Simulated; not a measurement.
# How settings change the result for amorphous Si0.8Ge0.2 (114 atoms), part 3 of 3

Aim: see how far forces, energy and pressure of amorphous Si0.8Ge0.2 (114 atoms) move when the settings change, and what each change costs. A setting counts as converged where the r.m.s. difference of forces stays under 1 % of the r.m.s. force.

Kohn-Sham DFT, PBE, PAW (set soft_2), plane waves.

The cell: 91 Si and 23 Ge. The quench rate of 50 K/ps is many orders above laboratory rates. The network of bonds at the start is that of the classical potential that made the cell. The Brillouin zone is sampled at Γ only, in a cell whose shortest periodic width is 13 Å.

So far. Step 7 (Functional r2SCAN (500 eV)): Forces differ from the reference by 77 meV/Å r.m.s., 32 % of their size; the pressure by -1.5 GPa. It took 67 s and 11 cycles; the reference's time can't be set against it, since the two runs asked for unlike analyses. Step 8 (Dispersion D3(BJ)+ATM): Forces differ from the reference by 33 meV/Å r.m.s., 14 % of their size; the pressure by -1.7 GPa.

### Step 10. The reference in detail

The comparisons rest on this run, so its electronic structure is set out here.

Neighbours are counted within 2.83 Å (Si-Si), 2.88 Å (Si-Ge), 2.88 Å (Ge-Ge).

Length of the force by element and coordination:

| element | coordination | atoms | mean length of the force (eV/Å) | spread | least | most |
| --- | --- | --- | --- | --- | --- | --- |
| Ge | all | 23 | 0.385 | 0.171 | 0.0724 | 0.707 |
| Ge | 4 | 19 | 0.351 | 0.164 | 0.0724 | 0.707 |
| Ge | 5 | 4 | 0.546 | 0.0931 | 0.401 | 0.630 |
| Si | all | 91 | 0.391 | 0.161 | 0.0824 | 0.935 |
| Si | 4 | 71 | 0.371 | 0.154 | 0.0824 | 0.935 |
| Si | 5 | 20 | 0.461 | 0.162 | 0.212 | 0.789 |

Löwdin charges by element and coordination (they lack the spilled electrons, 0.043 e an atom on average):

| element | coordination | atoms | mean charge (e) | spread | least | most |
| --- | --- | --- | --- | --- | --- | --- |
| Ge | all | 23 | -0.0087 | 0.0295 | -0.0639 | 0.0672 |
| Ge | 4 | 19 | -0.0025 | 0.0275 | -0.0423 | 0.0672 |
| Ge | 5 | 4 | -0.038 | 0.0192 | -0.0639 | -0.0103 |
| Si | all | 91 | 0.0558 | 0.0272 | -0.0096 | 0.142 |
| Si | 4 | 71 | 0.0586 | 0.026 | 0.0063 | 0.142 |
| Si | 5 | 20 | 0.0459 | 0.0292 | -0.0096 | 0.119 |

States in the cell by windows of 0.5 eV, zero at the Fermi level; the larger projections on atomic orbitals stand beside the total:

| from (eV) | to (eV) | total | Si p | Si s | Ge p | Ge s |
| --- | --- | --- | --- | --- | --- | --- |
| -10 | -9.5 | 13.8 | 3.5 | 6.9 | 0.9 | 2.4 |
| -9.5 | -9 | 18.3 | 4.8 | 9.3 | 1.2 | 2.9 |
| -9 | -8.5 | 21.2 | 6.0 | 10.7 | 1.5 | 2.9 |
| -8.5 | -8 | 16.7 | 5.1 | 8.2 | 1.2 | 2.0 |
| -8 | -7.5 | 14.5 | 4.9 | 6.9 | 1.3 | 1.3 |
| -7.5 | -7 | 12.0 | 4.5 | 5.3 | 1.0 | 1.1 |
| -7 | -6.5 | 13.3 | 5.3 | 5.5 | 1.2 | 1.2 |
| -6.5 | -6 | 16.1 | 6.7 | 6.2 | 1.5 | 1.6 |
| -6 | -5.5 | 15.7 | 7.0 | 5.7 | 1.6 | 1.2 |
| -5.5 | -5 | 16.6 | 8.2 | 5.3 | 2.1 | 0.9 |
| -5 | -4.5 | 14.8 | 8.2 | 3.8 | 2.0 | 0.7 |
| -4.5 | -4 | 20.9 | 14.5 | 2.4 | 3.3 | 0.5 |
| -4 | -3.5 | 27.1 | 19.6 | 2.4 | 4.4 | 0.5 |
| -3.5 | -3 | 31.0 | 22.6 | 2.1 | 5.5 | 0.5 |
| -3 | -2.5 | 30.1 | 22.1 | 1.9 | 5.3 | 0.4 |
| -2.5 | -2 | 33.9 | 24.7 | 1.9 | 6.4 | 0.5 |
| -2 | -1.5 | 30.0 | 21.7 | 1.6 | 5.9 | 0.4 |
| -1.5 | -1 | 26.0 | 18.7 | 1.5 | 5.0 | 0.4 |
| -1 | -0.5 | 19.1 | 12.8 | 1.6 | 3.7 | 0.4 |
| -0.5 | 0 | 16.0 | 10.3 | 2.0 | 2.6 | 0.5 |
| 0 | 0.5 | 14.7 | 8.9 | 2.3 | 2.2 | 0.5 |
| 0.5 | 1 | 19.4 | 10.9 | 3.6 | 2.5 | 1.0 |
| 1 | 1.5 | 22.5 | 12.1 | 4.0 | 3.0 | 1.1 |
| 1.5 | 2 | 30.9 | 16.4 | 5.6 | 4.0 | 1.3 |
| 2 | 2.5 | 33.2 | 17.8 | 5.3 | 4.1 | 1.3 |
| 2.5 | 3 | 35.9 | 19.0 | 5.1 | 4.6 | 1.0 |

Between -26 and -10 eV lie 279 more states.

The levels nearest the highest filled one (over half full), pooled over k-points and spins:

| level less the highest filled one (eV) | occupation |
| --- | --- |
| -0.348 | 2.00 |
| -0.281 | 1.99 |
| -0.243 | 1.99 |
| -0.162 | 1.93 |
| -0.0743 | 1.65 |
| 0 | 1.03 |
| 0.0178 | 0.855 |
| 0.08 | 0.354 |
| 0.126 | 0.159 |
| 0.207 | 0.033 |
| 0.263 | 0.011 |
| 0.389 | 0.001 |

ELF in the ab plane at fractional z = 0.010, with atoms of Si and Ge within 0.2 Å of it. It is the smooth field of the valence electrons, not physical close to the nuclei.

Values, 13 rows by 16 columns, each cell a mean:
```
0.08 0.24 0.19 0.17 0.34 0.37 0.40 0.43 0.14 0.05 0.14 0.58 0.69 0.58 0.24 0.05
0.22 0.70 0.66 0.21 0.23 0.58 0.47 0.63 0.22 0.08 0.40 0.74 0.58 0.81 0.57 0.08
0.40 0.65 0.53 0.68 0.54 0.83 0.57 0.59 0.29 0.42 0.54 0.69 0.50 0.31 0.19 0.04
0.61 0.86 0.60 0.75 0.55 0.73 0.50 0.17 0.13 0.45 0.63 0.58 0.36 0.08 0.03 0.13
0.47 0.58 0.55 0.53 0.84 0.59 0.16 0.12 0.08 0.09 0.17 0.29 0.41 0.21 0.08 0.39
0.65 0.62 0.78 0.56 0.72 0.31 0.39 0.59 0.59 0.42 0.29 0.41 0.40 0.40 0.26 0.49
0.25 0.31 0.58 0.68 0.62 0.38 0.59 0.46 0.65 0.58 0.32 0.39 0.14 0.35 0.37 0.29
0.21 0.66 0.56 0.56 0.17 0.18 0.59 0.86 0.67 0.20 0.11 0.52 0.70 0.48 0.22 0.18
0.48 0.56 0.63 0.77 0.54 0.73 0.59 0.49 0.45 0.07 0.38 0.78 0.59 0.72 0.68 0.55
0.44 0.12 0.34 0.55 0.43 0.81 0.58 0.54 0.39 0.10 0.42 0.73 0.56 0.49 0.61 0.58
0.30 0.05 0.15 0.52 0.65 0.43 0.12 0.12 0.07 0.06 0.31 0.54 0.37 0.42 0.76 0.76
0.46 0.16 0.06 0.26 0.48 0.38 0.10 0.02 0.02 0.12 0.51 0.44 0.64 0.85 0.49 0.48
0.27 0.13 0.05 0.28 0.55 0.42 0.15 0.12 0.08 0.15 0.48 0.62 0.68 0.44 0.40 0.44
```
Columns run along a (13.4 Å), rows up along b (13.4 Å). Atoms in or near the plane, at fractional coordinates: Si at (0.94, 0.29), Si at (0.06, 0.62), Si at (0.40, 0.85), Si at (0.48, 0.50), Si at (0.26, 0.26), Si at (0.44, 0.32), Si at (0.92, 0.12), Si at (0.73, 0.09), Ge at (0.78, 0.51).

Valence density in the ab plane at fractional z = 0.010, with atoms of Si and Ge within 0.2 Å of it. It is the smooth field of the valence electrons, not physical close to the nuclei.

Values in e/Å³, 13 rows by 16 columns, each cell a mean:
```
 0  0  0  0  0  0  0  0  0  0  0  0  0  0  0  0
 0  0  0  0  0  0  0  0  0  0  0  0  0  0  0  0
 0  0  0  0  0  0  0  0  0  0  0  0  0  0  0  0
 0  0  0  0  0  0  0  0  0  0  0  0  0  0  0  0
 0  0  0  0  0  0  0  0  0  0  0  0  0  0  0  0
 0  0  0  0  0  0  0  0  0  0  0  0  2  0  0  0
 0  0  0  0  0  0  0  0  0  0  0  0 11  1  0  0
 0  0  0  0  0  0  0  0  0  0  0  0  0  0  0  0
 0  0  0  0  0  0  0  0  0  0  0  0  0  0  0  0
 0  0  0  0  0  0  0  0  0  0  0  0  0  0  0  0
 0  0  0  0  0  0  0  0  0  0  0  0  0  0  0  0
 0  0  0  0  0  0  0  0  0  0  0  0  0  0  0  0
 0  0  0  0  0  0  0  0  0  0  0  0  0  0  0  0
```
Columns run along a (13.4 Å), rows up along b (13.4 Å). Atoms in or near the plane, at fractional coordinates: Si at (0.94, 0.29), Si at (0.06, 0.62), Si at (0.40, 0.85), Si at (0.48, 0.50), Si at (0.26, 0.26), Si at (0.44, 0.32), Si at (0.92, 0.12), Si at (0.73, 0.09), Ge at (0.78, 0.51).

Mean Löwdin charges: Ge -0.01, Si +0.06 e (they miss 0.71 % of the electrons, so they add up to more than the cell's charge). Charges this small depend on the projection, at times even in sign. Within 0.4 eV of the Fermi level the largest share is Si p (65 % of the projected weight).

### Step 11. Structure statistics

Bonds and neighbours are counted at the geometry of the runs.

Density 2.89 g/cm³, 21.27 Å³ an atom.

g(r), total and by pair (bins of 0.1 Å):

| r (Å) | total | Si-Si | Si-Ge | Ge-Ge |
| --- | --- | --- | --- | --- |
| 2.25 | 0.00 | 0.00 | 0.00 | 0.00 |
| 2.35 | 3.70 | 4.48 | 2.62 | 0.00 |
| 2.45 | 5.15 | 4.98 | 6.00 | 1.19 |
| 2.55 | 2.25 | 1.95 | 2.29 | 6.78 |
| 2.65 | 0.55 | 0.47 | 0.66 | 1.06 |
| 2.75 | 0.16 | 0.06 | 0.24 | 0.98 |
| 2.85 | 0.00 | 0.00 | 0.00 | 0.00 |
| 2.95 | 0.23 | 0.37 | 0.00 | 0.00 |
| 3.05 | 0.23 | 0.05 | 0.40 | 1.54 |
| 3.15 | 0.21 | 0.23 | 0.18 | 0.00 |
| 3.25 | 0.25 | 0.27 | 0.26 | 0.00 |
| 3.35 | 0.29 | 0.33 | 0.24 | 0.00 |
| 3.45 | 0.65 | 0.67 | 0.62 | 0.60 |
| 3.55 | 0.94 | 0.59 | 1.67 | 0.57 |
| 3.65 | 1.45 | 1.54 | 1.17 | 2.19 |
| 3.75 | 1.69 | 1.49 | 2.16 | 1.02 |
| 3.85 | 1.81 | 1.92 | 1.68 | 0.98 |
| 3.95 | 1.94 | 1.97 | 1.83 | 2.36 |
| 4.05 | 1.74 | 1.76 | 1.69 | 1.80 |
| 4.15 | 1.52 | 1.54 | 1.50 | 1.28 |
| 4.25 | 1.07 | 1.21 | 0.77 | 1.21 |
| 4.35 | 1.16 | 1.23 | 1.02 | 1.16 |
| 4.45 | 0.81 | 0.85 | 0.70 | 1.11 |
| 4.55 | 1.02 | 1.11 | 0.89 | 0.71 |
| 4.65 | 0.81 | 0.84 | 0.68 | 1.36 |
| 4.75 | 0.81 | 0.83 | 0.78 | 0.65 |
| 4.85 | 0.71 | 0.63 | 0.74 | 1.55 |
| 4.95 | 0.72 | 0.74 | 0.72 | 0.29 |
| 5.05 | 0.65 | 0.70 | 0.51 | 1.14 |
| 5.15 | 0.85 | 0.81 | 0.97 | 0.55 |
| 5.25 | 0.76 | 0.68 | 0.94 | 0.53 |
| 5.35 | 0.82 | 0.85 | 0.80 | 0.51 |
| 5.45 | 0.93 | 0.83 | 1.15 | 0.73 |
| 5.55 | 1.06 | 1.03 | 1.11 | 1.19 |
| 5.65 | 0.92 | 0.91 | 0.92 | 1.15 |
| 5.75 | 1.15 | 1.06 | 1.42 | 0.44 |
| 5.85 | 1.30 | 1.28 | 1.35 | 1.28 |
| 5.95 | 1.30 | 1.28 | 1.38 | 1.03 |
| 6.05 | 1.09 | 1.13 | 0.96 | 1.39 |
| 6.15 | 0.98 | 1.13 | 0.71 | 0.77 |
| 6.25 | 1.03 | 1.00 | 1.11 | 0.75 |
| 6.35 | 0.91 | 0.95 | 0.80 | 1.27 |
| 6.45 | 1.01 | 0.99 | 1.04 | 1.05 |
| 6.55 | 0.87 | 0.77 | 1.03 | 1.02 |

Bonds by pair of elements; cutoffs follow the first minimum of g(r), held within bounds set by covalent radii, and pairs that aren't listed don't count as bonded:

| pair A-B | cutoff (Å) | bonds | mean length (Å) | spread (Å) | shortest (Å) | B about A | A about B |
| --- | --- | --- | --- | --- | --- | --- | --- |
| Si-Si | 2.83 | 153 | 2.45 | 0.077 | 2.33 | 3.36 | 3.36 |
| Si-Ge | 2.88 | 78 | 2.48 | 0.087 | 2.34 | 0.857 | 3.39 |
| Ge-Ge | 2.88 | 9 | 2.56 | 0.065 | 2.5 | 0.783 | 0.783 |

How many atoms have how many bonded neighbours:

| element | mean | 4 | 5 |
| --- | --- | --- | --- |
| Ge | 4.17 | 19 | 4 |
| Si | 4.22 | 71 | 20 |

Rings of the network by King's shortest-path rule, up to 12 atoms, one path for each pair of neighbours; H, halogens, alkali and alkaline-earth atoms are left out, and the last column divides by all other atoms, bonded or not:

| ring size (atoms) | rings | per network atom |
| --- | --- | --- |
| 3 | 2 | 0.018 |
| 4 | 15 | 0.132 |
| 5 | 75 | 0.658 |
| 6 | 101 | 0.886 |
| 7 | 57 | 0.5 |
| 8 | 9 | 0.079 |

For some of the pairs, g(r) has its first main peak near 2.4 Å (Si-Si), 2.5 Å (Si-Ge) and 2.5 Å (Ge-Ge). By these cutoffs 83 % of Ge atoms have 4 and 78 % of Si atoms have 4 bonded neighbours. Rings of 6 atoms are the most common (39 % of those counted); sizes run from 3 to 8.

A closer look about Si53, which has 5 bonded neighbours where the commonest count for Si is 4: 8 atoms, nearest first, numbered in the order of the input, with positions taken from that point.

| atom | x | y | z | distance (Å) | bonds | Löwdin charge (e) | Fx | Fy | Fz (eV/Å) |
| --- | --- | --- | --- | --- | --- | --- | --- | --- | --- |
| Si53 | 0.00 | 0.00 | 0.00 | 0.00 | 5 | 0.05 | 0.16 | -0.15 | 0.03 |
| Si91 | -1.11 | 1.02 | -2.01 | 2.51 | 4 | 0.07 | 0.24 | -0.26 | -0.27 |
| Si82 | -0.39 | 2.24 | 1.16 | 2.56 | 4 | 0.03 | 0.31 | 0.30 | -0.07 |
| Si2 | -1.47 | -0.94 | 1.88 | 2.56 | 4 | 0.06 | -0.36 | -0.20 | 0.02 |
| Si52 | 2.57 | 0.42 | 0.08 | 2.61 | 4 | 0.04 | -0.14 | 0.39 | -0.14 |
| Si78 | 0.75 | -2.46 | -0.54 | 2.63 | 4 | 0.04 | -0.15 | -0.18 | 0.09 |
| Si49 | 0.61 | 3.44 | -0.68 | 3.56 | 4 | 0.03 | -0.15 | -0.20 | -0.08 |
| Si46 | 1.90 | -2.69 | 1.66 | 3.68 | 4 | 0.01 | 0.19 | 0.08 | -0.18 |

The column of bonds counts only the pairs Si-Si within 2.83 Å, Si-Ge within 2.88 Å, Ge-Ge within 2.88 Å; other neighbours, such as metal atoms beside each other in a compound, aren't counted, and periodic images can show an atom twice.

### Step 12. Summary of results

```
free energy per atom        : -1373.7673 eV/atom
pressure                    : -1.942 GPa
r.m.s. force component      : 0.2437 eV/Å
wall time of the 7 DFT runs : 7.9 min
```

What this shows: Tightening the reference moves its forces by 0.021 % with a cutoff of 500 eV, within the tolerance. No finished run tests a denser k-mesh on its own, so convergence there is open, and in a cell without a clear gap sampling can be the largest error. Of the other numerical variants, support functions low (0.11 %) and cutoff 350 eV (0.37 %) stay within 1 % of the reference. Dispersion D3(BJ)+ATM (14 %) is in doubt, since the dispersion model switches parameters near this geometry. Among the changes of functional, dispersion, potentials or spin set against this reference that can be judged, functional r2SCAN (500 eV) moves the forces most, by 77 meV/Å r.m.s. (32 %). Left aside here: dispersion D3(BJ)+ATM (33 meV/Å). At 114 atoms the run with support functions low takes roughly 2.5 times the time of plane waves (whose run also made extra analyses, so the like-for-like ratio is larger), in 13 SCF cycles against 12. Differences between support functions and plane waves include what basis error the plane-wave run still has.

6 levels are partly filled, by over 2 % (at Γ alone): at this level the cell shows no clear gap. Levels of broken or missing bonds inside a gap of the host would look the same. Counting bonds as in the table, 83 % of Ge atoms have 4 and 78 % of Si atoms have 4 bonded neighbours.

**Limits.** The geometry was minimised with a classical potential after classical dynamics and isn't relaxed at this level: its force components are 0.24 eV/Å r.m.s. The pressure of -1.9 GPa belongs to a cell and atoms that aren't relaxed at this level.

Measured cost of this study's runs, whether or not they are used above (SCF and DOS, Si91Ge23, 114 atoms, k-mesh 1×1×1), all on 8 threads of Arm Neoverse V1, shared host:

| level | cutoff | wall time |
| --- | --- | --- |
| PBE | 420 eV | 33 s |
| PBE | 500 eV | 39 s |
| PBE | 1080 eV | 3.3 min |
| PBE | 350 eV | 24 s |
| PBE, low-accuracy support functions | 420 eV | 84 s |
| r2SCAN | 500 eV | 67 s |
| PBE+D3(BJ) | 420 eV | 31 s |

[Logs are printed without paths, hosts, clocks, repeated set-up lines and the standing remarks that a program may print on its own settings, such as how far it seeks lower states.]

[Hosts, paths, dates, database ids (printed as entryN), source tags and the programs' standing remarks are cut or masked in the printed files.]
